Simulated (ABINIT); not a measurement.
Records of electronic-structure calculations.

```
BiBr3 (Pm-3m): Raman and infrared activity
1.0
     5.61391    0.00000    0.00000
     0.00000    5.61391    0.00000
     0.00000    0.00000    5.61391
Bi Br
1 3
Direct
  0.00000 0.00000 0.00000
  0.50000 0.00000 0.00000
  0.00000 0.50000 0.00000
  0.00000 0.00000 0.50000
# method: DFT LDA, scalar-relativistic, plane waves, HGH norm-conserving pseudopotentials
# program: ABINIT 10.8.3
# settings of one run: cutoff 20 Ha, 4×4×4 k-mesh, nonlocal form Legendre, fixed occupations, q point (0, 0, 0), field response on, Raman on, tolvrs 1.00e-10
# notes: The structure was built from a prototype and need not be the compound’s stable phase. The program’s warnings: Pseudopotential file pspxc: 1, not equal TO input ixc: 7 
 and input ival=0 not equal disk file ival=13
. The field response is not converged in its k mesh. The base run prints -2.0 GPa, mostly the error of a finite basis; the relaxation, with a smoothed and higher cutoff, had brought the cell to rest. An error of this size shows a cutoff that is short for these files. ε∞, the Born charges and what follows from them are probably not converged in the k mesh. These are harmonic frequencies at zero temperature: anharmonic shifts and linewidths and thermal expansion are left out. Spin-orbit coupling is left out, which can matter for the heavy elements here. The HGH files keep few electrons and have no core correction, which is cheap but rough for Bi.
# space group after relaxation: Pm-3m
# volume per atom: 44.2 Å³
# highest optical zone-centre mode (no LO-TO term): 84.9 cm⁻¹
# lowest optical zone-centre mode: -35.3 cm⁻¹
# highest mode moved by the LO-TO term (probably not converged in the k mesh): 177.0 cm⁻¹
# mean high-frequency dielectric constant (probably not converged in the k mesh): 4.65
# largest Born charge in size (third of the trace) (probably not converged in the k mesh): 6.87 e
# imaginary optical modes at the zone centre (no q mesh in this session): yes
```

Measured cost of this study's runs, whether or not they are used above (ABINIT, LDA, BiBr3, 4 atoms, k-mesh 4×4×4), on shared hosts:

| run | cutoff | hardware | runs | wall time |
| --- | --- | --- | --- | --- |
| single point | 20 Ha | 4 MPI ranks of Arm Neoverse V2 | 2 | 3.6 to 9.9 s each |
| relax cell and atoms | 21 Ha | 4 MPI ranks of Arm Neoverse V2 | 1 | 62 s |
| relax cell and atoms | 26 Ha | 4 MPI ranks of Arm Neoverse V2 | 1 | 45 s |
| non-self-consistent bands | 20 Ha | 4 MPI ranks of Arm Neoverse V2 | 1 | 5.6 s |
| zone-centre linear response | 20 Ha | 4 MPI ranks of Arm Neoverse V2 | 1 | 2.9 min |
| zone-centre analysis | 20 Ha | 1 thread of Arm Neoverse V2 | 1 | 1.1 s |

Each time is that of one step. Some steps read the files of earlier runs, which need not all be listed here.

[Host names and launcher messages were left out of these logs when they were recorded.]

[Logs are printed without paths, hosts, clocks, repeated set-up lines and the standing remarks that a program may print on its own settings, such as how far it seeks lower states.]

[Hosts, paths, dates, database ids (printed as entryN), source tags and the programs' standing remarks are cut or masked in the printed files.]
